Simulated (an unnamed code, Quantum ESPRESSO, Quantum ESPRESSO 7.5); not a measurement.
**Gate doping of 1T-MgBr2, 1 layer**

How rigid are the bands of 1T-MgBr2, 1 layer under field-effect doping?

Main program and level: Quantum ESPRESSO 7.5; plane-wave DFT, PBE, GBRV ultrasoft pseudopotentials (geometry by the unnamed code with PAW datasets; geometry under PBE).

## Step 1: Set-up

The cell holds 3 atoms: 2 Br and 1 Mg. Its edges and angles: a = 3.880 Å, b = 3.880 Å, c = 24.476 Å, α = 90.0°, β = 90.0°, γ = 120.0°. It derives from MgBr2. Vacuum lies along c.

## Step 2: Relaxation with the unnamed code

A relaxation in the unnamed code fixes the structure of this slab for the runs on it.

File input.yaml:

```yaml
crystal:
  lattice:
    - [3.88, 0.0, 0.0]
    - [-1.94, 3.3601785667, 0.0]
    - [0.0, 0.0, 24.476212363]
  atoms:
    - { symbol: Br, position: [0.6666666667, 0.3333333333, 0.4494159405] }
    - { symbol: Mg, position: [0.0, 0.0, 0.5] }
    - { symbol: Br, position: [0.3333333333, 0.6666666667, 0.5505840595] }
kpoints:
  mp_grid: { grid: [12, 12, 1] }
hamiltonian:
  xc: pbe
scf:
  occupations: { method: fermi_dirac, width: 0.05 }
  convergence: { dr2_threshold: 1.0e-08 }
efield:
  axis: 3
  dipole_correction: true
  ramp_position: 0.97
  ramp_width: 0.04
relax:
  f_tol: 0.01
  cell: { fix: [c, alpha, beta] }
output:
  write_potential: true
  write_density: true
  volumetric_format: npy
```

Command:

```sh
dft run input.yaml --threads 4 --pin off --max-ram 8192MiB --backend cpu --events-out ev --progress --plain --runs-dir out
```

Numbers of over 12 decimals in the logs are rounded to 6 here.

What it wrote:

```text
Warning: relax.cell: scf.convergence.dr2_threshold = 1e-8 eV is looser than the 3e-10 eV advised for a relaxation that steers and ends on the stress (1e-10 eV for each atom of the cell: 3). What an SCF threshold leaves in a stress goes as its square root, and in the free energy as the threshold itself, and one threshold admits the most on a small cell: [figures from the program's tests cut] Set scf.convergence.dr2_threshold to 3e-10 eV or tighter. The threshold is an SCF's pass mark: one that does not reach it within its budget of iterations ends unconverged, or closes short of it on a stop that the run arms, and scf.convergence.dr2_threshold's page says what that costs each kind of run
Engine: dft, aarch64-unknown-linux-gnu
Pseudopotentials: kind: paw
Pseudopotential: Br, paw, valence charge 7, recommended cutoff 420 eV (normal), Br.paw
Pseudopotential: Mg, paw, valence charge 10, recommended cutoff 420 eV (normal), Mg.paw
Functional definition: PBE
  parameter kappa = 0.804
  parameter beta = 0.066725
  exchange = pbe_x(kappa = kappa, mu = beta*pi^2/3)
  correlation = pbe_c(beta = beta)
Crystal: 3 atoms, lattice volume = 319.108 Å³
Basis set: ecut = 420 eV, 6309 PW (Γ), exchange–correlation on 54×54×360 points (8 copies of the dense FFT grid, shifted against one another)
Bands: 16, of which v1, the nominal top of the filled ones, is band 12 counted from 1 (11 counted from 0)
Symmetry: 6 space group operations
k-points: 19 of 144 (time reversal used)
Non-local potential: Br, projectors of the file, l = 0: 2, l = 1: 2, l = 2: 2
Non-local potential: Mg, projectors of the file, l = 0: 3, l = 1: 2, l = 2: 1
PAW form: soft (Blöchl's): semilocal exchange-correlation on the pseudo side does not see the compensation charge
PAW one-centre angular grid: Br, 110 points (default); XC on 64 Gauss nodes
PAW one-centre angular grid: Mg, 110 points (default); XC on 64 Gauss nodes
Initial density: superposition of atomic densities (neutral atoms: chi_scale 0, normalization atom), corrected by the library's trained network
Initial wavefunctions: pseudopotential atomic-orbital guess
Functional: x = pbe(κ = 0.804, μ = 0.219515), c = pbe(β = 0.066725)
SCF iter   1: F=—  HF=-7494.209130 eV  |F-HF|=—  |Δ(HF+E_count)|=         —  Δρ=3.00e-4  dr2=4.02e-4  ethr=1.77e-3  p=0.000 e·Å  D=9.75e-8 V/Å  ΔV_dip=-0.00 eV  dr2_dipole=1.10e-8  V_vac-E_F(+/−)=4.59/4.59 eV  ⟨swp⟩=11.2  Hψ=2517  notcnv=0
efield: sawtooth ramp at fractional position 0.9700 (set: `efield.ramp_position`, or a place that a band, a saddle search or an elastic batch's reference lends), width 0.0400; the density the first Hamiltonian is built on has a dipole p = 0.000 e·Å; the dipole correction subtracts the counter field D = 9.75e-8 V/Å, which shifts the + side's vacuum level by -0.00 eV against the − side's; the planar-averaged density in the ramp window peaks in size at 3.3e-7 e/Å³
preconditioner: auto → none  [insulator: Δε(μ)=4.982 eV  Ē_g=11.998 eV  σ=0.050 eV  W_gap=1.00  n_scr=12 (ndim 8)  ℏωp=8.3 eV  f_vac=0.741  D(μ)=0.00/eV (n_scr^D=0)  ε∞_Penn≈1.5]
SCF iter   2: F=—  HF=-7494.211363 eV  |F-HF|=—  |Δ(HF+E_count)|=   2.23e-3  Δρ=2.46e-4  dr2=5.51e-4  ethr=1.67e-6  p=0.000 e·Å  D=5.58e-5 V/Å  ΔV_dip=-0.00 eV  dr2_dipole=3.45e-8  V_vac-E_F(+/−)=4.62/4.62 eV  ⟨swp⟩=3.4  Hψ=919  notcnv=0
SCF iter   3: F=—  HF=-7494.211323 eV  |F-HF|=—  |Δ(HF+E_count)|=   3.99e-5  Δρ=1.21e-4  dr2=5.61e-5  ethr=1.67e-6  p=-0.000 e·Å  D=-4.20e-7 V/Å  ΔV_dip=0.00 eV  dr2_dipole=2.56e-10  V_vac-E_F(+/−)=4.61/4.61 eV  ⟨swp⟩=2.0  Hψ=443  notcnv=0
SCF iter   4: F=—  HF=-7494.211464 eV  |F-HF|=—  |Δ(HF+E_count)|=   1.42e-4  Δρ=2.70e-5  dr2=2.55e-6  ethr=2.34e-7  p=0.000 e·Å  D=5.45e-5 V/Å  ΔV_dip=-0.00 eV  dr2_dipole=4.15e-8  V_vac-E_F(+/−)=4.60/4.60 eV  ⟨swp⟩=2.6  Hψ=541  notcnv=0
SCF iter   5: F=—  HF=-7494.211412 eV  |F-HF|=—  |Δ(HF+E_count)|=   5.26e-5  Δρ=1.01e-5  dr2=1.14e-6  ethr=1.06e-8  p=-0.000 e·Å  D=-8.01e-5 V/Å  ΔV_dip=0.00 eV  dr2_dipole=8.92e-8  V_vac-E_F(+/−)=4.60/4.60 eV  ⟨swp⟩=2.0  Hψ=456  notcnv=0
SCF iter   6: F=—  HF=-7494.211413 eV  |F-HF|=—  |Δ(HF+E_count)|=   7.58e-7  Δρ=7.20e-6  dr2=7.28e-7  ethr=4.74e-9  p=0.000 e·Å  D=7.25e-5 V/Å  ΔV_dip=-0.00 eV  dr2_dipole=7.14e-8  V_vac-E_F(+/−)=4.60/4.60 eV  ⟨swp⟩=2.1  Hψ=402  notcnv=0
SCF iter   7: F=—  HF=-7494.211413 eV  |F-HF|=—  |Δ(HF+E_count)|=   5.00e-8  Δρ=3.48e-6  dr2=1.17e-7  ethr=3.03e-9  p=-0.000 e·Å  D=-3.08e-7 V/Å  ΔV_dip=0.00 eV  dr2_dipole=5.10e-12  V_vac-E_F(+/−)=4.60/4.60 eV  ⟨swp⟩=2.0  Hψ=371  notcnv=0
SCF iter   8: F=-7494.211413 eV  HF=-7494.211413 eV  |F-HF|=8.08e-10  |Δ(HF+E_count)|=   1.50e-8  Δρ=3.39e-7  dr2=3.04e-10  ethr=4.17e-11  p=0.000 e·Å  D=4.47e-7 V/Å  ΔV_dip=-0.00 eV  dr2_dipole=1.06e-12  V_vac-E_F(+/−)=4.60/4.60 eV  ⟨swp⟩=8.9  Hψ=2228  notcnv=0
SCF 1 converged in 8 iterations: F = -7494.211413 eV  dr2 = 3.04e-10
  greatest PAW one-centre occupation: 1.000 electrons in one spin orbital (limit 2), on the Mg atom at site 1 (counted from 0), in its partial waves of l = 0
relax step   1: F+E_penalty+E_count = -7494.21141256 eV  Δ(F+E_penalty+E_count) = +0.000e0 eV  max|allowed force component| = 1.876e0 eV/Å  Δτ_max = 0.0000 Å  P = +1.895 GPa  Ω = 319.108 Å³  fix = [c, alpha, beta]  reactions: c +2.333 GPa  (8 SCF iters, accepted)
Crystal: 3 atoms, lattice volume = 321.164 Å³
Basis set: ecut = 420 eV, 6357 PW (Γ), exchange–correlation on 54×54×360 points (8 copies of the dense FFT grid, shifted against one another)
Initial density: handed on by an earlier stage of this run
Initial wavefunctions: those handed on with the density
iter 1 solved again at ethr=2.93e-4 eV; its pass at ethr=3.10e-3 eV (dr2=7.04e-2 eV) is discarded
SCF iter   1: F=—  HF=-7494.673588 eV  |F-HF|=—  |Δ(HF+E_count)|=         —  Δρ=3.01e-3  dr2=6.06e-2  ethr=2.93e-4  p=0.000 e·Å  D=4.56e-7 V/Å  ΔV_dip=-0.00 eV  dr2_dipole=6.52e-15  V_vac-E_F(+/−)=4.83/4.83 eV  ⟨swp⟩=1.5  Hψ=2425  notcnv=0
efield: sawtooth ramp at fractional position 0.9700 (set: `efield.ramp_position`, or a place that a band, a saddle search or an elastic batch's reference lends), width 0.0400; the density the first Hamiltonian is built on has a dipole p = 0.000 e·Å; the dipole correction subtracts the counter field D = 4.56e-7 V/Å, which shifts the + side's vacuum level by -0.00 eV against the − side's; the planar-averaged density in the ramp window peaks in size at 4.4e-7 e/Å³
[...]
SCF iter   5: F=—  HF=-7494.685709 eV  |F-HF|=—  |Δ(HF+E_count)|=   5.68e-5  Δρ=7.39e-6  dr2=1.67e-7  ethr=3.94e-8  p=0.000 e·Å  D=4.47e-6 V/Å  ΔV_dip=-0.00 eV  dr2_dipole=3.23e-10  V_vac-E_F(+/−)=4.97/4.97 eV  ⟨swp⟩=2.1  Hψ=456  notcnv=0
SCF iter   6: F=-7494.685709 eV  HF=-7494.685709 eV  |F-HF|=5.01e-9  |Δ(HF+E_count)|=   4.83e-8  Δρ=9.57e-7  dr2=6.56e-9  ethr=4.17e-11  p=-0.000 e·Å  D=-8.54e-6 V/Å  ΔV_dip=0.00 eV  dr2_dipole=1.07e-9  V_vac-E_F(+/−)=4.97/4.97 eV  ⟨swp⟩=9.0  Hψ=2352  notcnv=0
SCF 3 converged in 6 iterations: F = -7494.685709 eV  dr2 = 6.56e-9
relax step   3: F+E_penalty+E_count = -7494.68570872 eV  Δ(F+E_penalty+E_count) = -2.859e-2 eV  max|allowed force component| = 6.826e-2 eV/Å  Δτ_max = 0.0622 Å  P = +0.064 GPa  Ω = 319.574 Å³  energy of the carried Pulay correction = -7.924e-6 eV  fix = [c, alpha, beta]  reactions: c +0.102 GPa  (6 SCF iters, accepted)
[...]
relax step   4: F+E_penalty+E_count = -7494.68652110 eV  Δ(F+E_penalty+E_count) = -8.124e-4 eV  max|allowed force component| = 3.212e-3 eV/Å  Δτ_max = 0.0120 Å  P = +0.006 GPa  Ω = 319.300 Å³  energy of the carried Pulay correction = -3.257e-6 eV  fix = [c, alpha, beta]  reactions: c +0.005 GPa  (6 SCF iters, accepted)
Initial wavefunctions: pseudopotential atomic-orbital guess (no wavefunctions were taken with the density)
iter 1 solved again at ethr=5.73e-6 eV; its pass at ethr=3.10e-3 eV (dr2=1.37e-3 eV) is discarded
SCF iter   1: F=—  HF=-7494.686559 eV  |F-HF|=—  |Δ(HF+E_count)|=         —  Δρ=3.70e-6  dr2=9.86e-9  ethr=5.73e-6  p=0.000 e·Å  D=6.28e-6 V/Å  ΔV_dip=-0.00 eV  dr2_dipole=2.50e-10  V_vac-E_F(+/−)=4.98/4.98 eV  ⟨swp⟩=3.6  Hψ=3315  notcnv=0
efield: sawtooth ramp at fractional position 0.9700 (set: `efield.ramp_position`, or a place that a band, a saddle search or an elastic batch's reference lends), width 0.0400; the density the first Hamiltonian is built on has a dipole p = 0.000 e·Å; the dipole correction subtracts the counter field D = 6.28e-6 V/Å, which shifts the + side's vacuum level by -0.00 eV against the − side's; the planar-averaged density in the ramp window peaks in size at 4.2e-7 e/Å³
eigensolver tolerance schedule: the retry pair's looser diagonalisation over-reported the residual by 139342.93 of it (diagonalisation noise at an unbounded share of the residual, at the tolerance the schedule requests for it); recorded, not acted on — ethr = c·dr2/N_el stays at c = 1.0e-1
preconditioner: auto → none  [insulator: Δε(μ)=4.770 eV  Ē_g=11.505 eV  σ=0.050 eV  W_gap=1.00  n_scr=12 (ndim 8)  ℏωp=8.3 eV  f_vac=0.722  D(μ)=0.00/eV (n_scr^D=0)  ε∞_Penn≈1.5]
SCF iter   2: F=—  HF=-7494.686514 eV  |F-HF|=—  |Δ(HF+E_count)|=   4.49e-5  Δρ=2.21e-6  dr2=1.35e-8  ethr=4.11e-11  p=-0.000 e·Å  D=-2.14e-6 V/Å  ΔV_dip=0.00 eV  dr2_dipole=2.78e-10  V_vac-E_F(+/−)=4.98/4.98 eV  ⟨swp⟩=18.1  Hψ=3251  notcnv=0
iter 3 met the thresholds in force, and the SCF goes on: an eigenvalue changes by 27.31 meV, over its tolerance of 3.16 meV (output.eigenvalues, Limitations)
SCF iter   3: F=-7494.686524 eV  HF=-7494.686517 eV  |F-HF|=6.57e-6  |Δ(HF+E_count)|=   3.21e-6  Δρ=1.48e-6  dr2=1.69e-9  ethr=4.11e-11  p=0.000 e·Å  D=2.19e-6 V/Å  ΔV_dip=-0.00 eV  dr2_dipole=6.51e-15  V_vac-E_F(+/−)=4.98/4.98 eV  ⟨swp⟩=8.1  Hψ=2117  notcnv=0
iter 4 met the thresholds in force, and the SCF goes on: an eigenvalue changes by 13.32 meV, over its tolerance of 3.16 meV (output.eigenvalues, Limitations)
SCF iter   4: F=-7494.686524 eV  HF=-7494.686523 eV  |F-HF|=1.28e-6  |Δ(HF+E_count)|=   5.30e-6  Δρ=5.00e-7  dr2=9.39e-10  ethr=7.05e-12  p=-0.000 e·Å  D=-1.11e-6 V/Å  ΔV_dip=0.00 eV  dr2_dipole=1.64e-10  V_vac-E_F(+/−)=4.98/4.98 eV  ⟨swp⟩=9.5  Hψ=2183  notcnv=0
Mixer restart at iter 4: flushing history
SCF iter   5: F=-7494.686524 eV  HF=-7494.686524 eV  |F-HF|=8.66e-9  |Δ(HF+E_count)|=   1.28e-6  Δρ=6.02e-7  dr2=7.66e-9  ethr=3.91e-12  p=0.000 e·Å  D=1.25e-5 V/Å  ΔV_dip=-0.00 eV  dr2_dipole=1.61e-9  V_vac-E_F(+/−)=4.98/4.98 eV  ⟨swp⟩=8.7  Hψ=2224  notcnv=0
SCF 5 converged in 5 iterations: F = -7494.686524 eV  dr2 = 7.66e-9
relax step   5: F+E_penalty+E_count = -7494.68652381 eV  Δ(F+E_penalty+E_count) = -2.705e-6 eV  max|allowed force component| = 3.238e-3 eV/Å  Δτ_max = 0.0000 Å  P = +0.006 GPa  Ω = 319.300 Å³  fix = [c, alpha, beta]  reactions: c +0.005 GPa  stress off target by 6.40e-3 GPa on what of the cell is left free  SCF on the basis re-selected at this cell (its energy is not comparable with the rows above)  (5 SCF iters)
basis re-selected at this cell: Δ(F+E_penalty+E_count) = -2.705e-6 eV, ΔP = -0.000 GPa vs the last step (what re-selecting the basis moved, of the pressure what is left beyond the Pulay correction that the steps carried, after the strain that the cell walked since its last selection, with what the two solves' SCF thresholds leave and, on support functions, any second-order correction that the steps lacked; it is no m [...]
SCF converged after 5 iterations
an eigenvalue changed by more than its tolerance at an iteration that met the thresholds in force, so the SCF went on 2 times, its first undamped step at iteration 4: the last check found none over its tolerance
Free energy (F): -7494.686524 eV
Harris-Foulkes:  -7494.686524 eV  (|F-HF|=8.66e-9)
Internal energy: -7494.686524 eV  (E = F + TS)
E sigma→0 (E₀):  -7494.686524 eV
Fermi energy:    -2.496369 eV
Dipole field:    D = -0.000030 V/Å  (p = -0.000053 e·Å, saw-weighted, corrected)
Work function:   Φ+ = 4.9779 eV   Φ− = 4.9772 eV
Levels:          The Fermi level and band energies are counted from a zero that moves with the ramp; work functions are not
--- Per-component energies (eV) ---
  E_band       = -580.330570
  E_kinetic    = 343.272290
  E_local      = -13085.472818  (includes V_loc(G=0)·N_el)
  E_nonlocal   = 235.972946
  E_hartree    = 6111.721353
  E_xc         = -558.437458
  E_vxc        = -245.100939  (∫ρ·V_xc dr)
  E_paw        = -4786.288943  (= ΣΔE_a)
  E_vpaw       = -52.443139  (= ΣTr[D̂ρ^β])
  E_aug_tail   = -0.000006  (compensation charges beyond the density's cutoff)
  E_efield     = 0.000000  (sawtooth field / dipole correction)
  E_vefield    = 0.000177  (∫n·V_field dr)
  E_ewald      = 4244.546113
  E_smearing   = -0.000000  (= −TS)
  E_closure    = -0.000000  (closes the sum)
  Σ components = -7494.686524   (vs F -7494.686524, Δ=0.00e0)
--- Forces (eV/Å), atoms counted from 1 ---
  atom   1  Br     0.00000000    -0.00000000    -0.00307022
  atom   2  Mg    -0.00000000     0.00000000    -0.00016081
  atom   3  Br    -0.00000000     0.00000000     0.00324180
  max |Σ_I F_I| component: 1.08e-5 eV/Å
--- Stress (GPa, compression-positive) ---
        0.006400       0.000000      -0.000000
        0.000000       0.006400       0.000000
       -0.000000       0.000000       0.004775
  P = ⅓ Tr σ = 0.0059 GPa (0.059 kbar)
--- Band table (eV; the first three rows and the last of 19) ---
  k-point 0: bands = [... 8 lower, -5.2509, -5.2509, -4.9359, -4.9359, -0.1660, 1.0858, 2.1752, 2.2818]
  k-point 1: bands = [... 8 lower, -5.3172, -5.2355, -5.1314, -4.9531, 0.0984, 1.3526, 2.2500, 2.3474]
  k-point 2: bands = [... 8 lower, -5.5965, -5.4769, -5.2092, -5.0140, 0.6728, 1.8372, 2.4197, 2.5465]
  k-point 18: bands = [... 8 lower, -7.1536, -6.5413, -5.4880, -5.4880, 1.4203, 3.2508, 3.2508, 4.5275]
--- Relaxed structure (4 steps of the walk, 4 accepted, 1 SCFs on fresh bases) ---
  F+E_penalty+E_count = -7494.68652381 eV   max|allowed force component| = 3.238e-3 eV/Å   (the final SCF, on the basis selected at the relaxed cell)
  cell:  # Å, volume = 319.2996 Å³
    - [3.881162, 0, 0]
    - [-1.940581, 3.361185, 0]
    - [0, 0, 24.476212363]
  atoms:
    - { symbol: Br, position: [0.666667, 0.333333, 0.438425] }
    - { symbol: Mg, position: [0, 0, 0.500000] }
    - { symbol: Br, position: [0.333333, 0.666667, 0.561575] }
```

It took 10 s on 4 threads of Arm Neoverse V2, shared host; peak memory 0.54 GiB.

Relaxation path:

```csv
step,energy less that of the first step (eV),largest force component (eV/Å),pressure (GPa),volume (Å³)
1,0.0000,1.8764,1.90,319.11
2,-0.4457,0.4200,0.38,321.16
3,-0.4743,0.0683,0.06,319.57
4,-0.4751,0.0032,0.01,319.30
5*,-0.4751,0.0032,0.01,319.30
```

Relaxation steps marked * repeat the geometry before them on a plane-wave basis chosen anew for their cell, so energy and pressure can jump there.

```
cell as run  before  after  change
      a (Å)   3.880  3.881  +0.0 %
      b (Å)   3.880  3.881  +0.0 %
```

The atoms that moved most (Å, along periodic axes as changes of fractional coordinates times the final cell, across vacuum about the mean position):

```
atom     dx     dy      dz  length
 Br1  0.000  0.000  -0.269   0.269
 Br3  0.000  0.000   0.269   0.269
```

The relaxed structure:

```xyz
3
Lattice="3.8812 0.0000 0.0000 -1.9406 3.3612 0.0000 0.0000 0.0000 24.4762" Properties=species:S:1:pos:R:3
Br    1.9406    1.1204   10.7310
Mg    0.0000    0.0000   12.2381
Br    0.0000    2.2408   13.7452
```

This step gave:

- free energy: -7494.6865 eV
- Fermi energy: -2.496 eV
- gap by band count: 4.770 eV
- symmetry operations: 6
- dipole along the normal: -5.32e-5 e·Å
- vacuum level at the upper face over a Fermi level inside the gap: 4.978 eV
- vacuum level at the lower face over a Fermi level inside the gap: 4.977 eV

[end of part 1 of 7]

[Logs are printed without paths, hosts, clocks, repeated set-up lines and the standing remarks that a program may print on its own settings, such as how far it seeks lower states.]

[Hosts, paths, dates, database ids (printed as entryN), source tags and the programs' standing remarks are cut or masked in the printed files.]

[Maps of the electrostatic potential energy from the unnamed code leave out the sawtooth potential of an applied field or a dipole correction, so their vacuum need not be flat; planar profiles and work functions include it.]
